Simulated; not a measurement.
Ge(111)-(1x1)-Br, top site, H below: electronic bands.

Computed with an electronic-structure code: plane-wave DFT, LDA, built-in PAW. Settings: cutoff 420 eV, 12×12×1 k-mesh, smearing width 0.05 eV, surface Ge(111)-(1x1)-Br, top site, H below, PAW set soft 2. The program's warnings: xc potential rough in thin density. Semilocal functionals give gaps that are too small, and confinement in a thin slab widens them. The in-plane lattice is held at a typed value, so part of the relaxation answers the strain against the functional's own lattice constant. Image-potential states are missing at this level, since the potential falls off too fast in the vacuum.

Shares of the projected weight; 12 atomic layers. Electronic bands along the path, in eV, zero at the Fermi level of the run, which the smearing sets inside the gap:

```
  point  band 71  band 72  band 73  band 74  band 75  band 76  band 77  band 78
      Γ    -0.34    -0.34    -0.09    -0.09     0.02     0.20     0.24     0.52
halfway    -1.55    -1.28    -1.10    -0.81     0.88     1.12     1.34     1.57
      M    -2.10    -1.86    -1.65    -1.25     0.46     0.67     0.93     1.17
halfway    -2.61    -2.18    -2.13    -1.66     1.28     1.73     1.92     2.39
      K    -2.62    -2.59    -2.26    -2.01     1.60     1.86     1.88     2.46
halfway    -2.22    -1.84    -1.53    -1.04     1.85     2.04     2.06     2.57
      Γ    -0.34    -0.34    -0.09    -0.09     0.02     0.20     0.24     0.52
```

Of the projections kept (top two layers, bottom two layers, interior), the largest for each band there; the rest of the weight can lie on other orbitals:

```
point        band 71        band 72              band 73              band 74        band 75        band 76        band 77        band 78
    Γ  interior 0.62  interior 0.62        interior 0.74        interior 0.74  interior 0.92  interior 0.70  interior 0.81  interior 0.80
    M  interior 0.69  interior 0.78        interior 0.76  top two layers 0.60  interior 0.73  interior 0.94  interior 0.81  interior 0.83
    K  interior 0.84  interior 0.93  top two layers 0.57        interior 0.55  interior 0.69  interior 0.86  interior 0.91  interior 0.49
    Γ  interior 0.62  interior 0.62        interior 0.74        interior 0.74  interior 0.92  interior 0.70  interior 0.81  interior 0.80
```

Question: Describe the result.

The 148 valence electrons fill 74 bands exactly, which allows a gap. The path shows a direct gap of 0.11 eV (valence top at Γ, conduction bottom at Γ).

Wall times in the study that this comes from, which may hold more runs than are used here (Ge10HBr, 12 atoms, k-mesh 12×12×1, cutoff 420 eV), all on 4 threads of Intel Xeon Platinum 8488C (Sapphire Rapids), shared host:

| run | level | runs | wall time |
| --- | --- | --- | --- |
| relaxation of atoms | LDA | 1 | 67 s |
| SCF, bands and DOS | LDA | 1 | 78 s |
| SCF and bands | PBE, spin-orbit | 2 | 10 to 14 min each |

[Logs are printed without paths, hosts, clocks, repeated set-up lines and the standing remarks that a program may print on its own settings, such as how far it seeks lower states.]

[Hosts, paths, dates, database ids (printed as entryN), source tags and the programs' standing remarks are cut or masked in the printed files.]

[Maps of the electrostatic potential energy from the program leave out the sawtooth potential of an applied field or a dipole correction, so their vacuum need not be flat; planar profiles and work functions include it.]
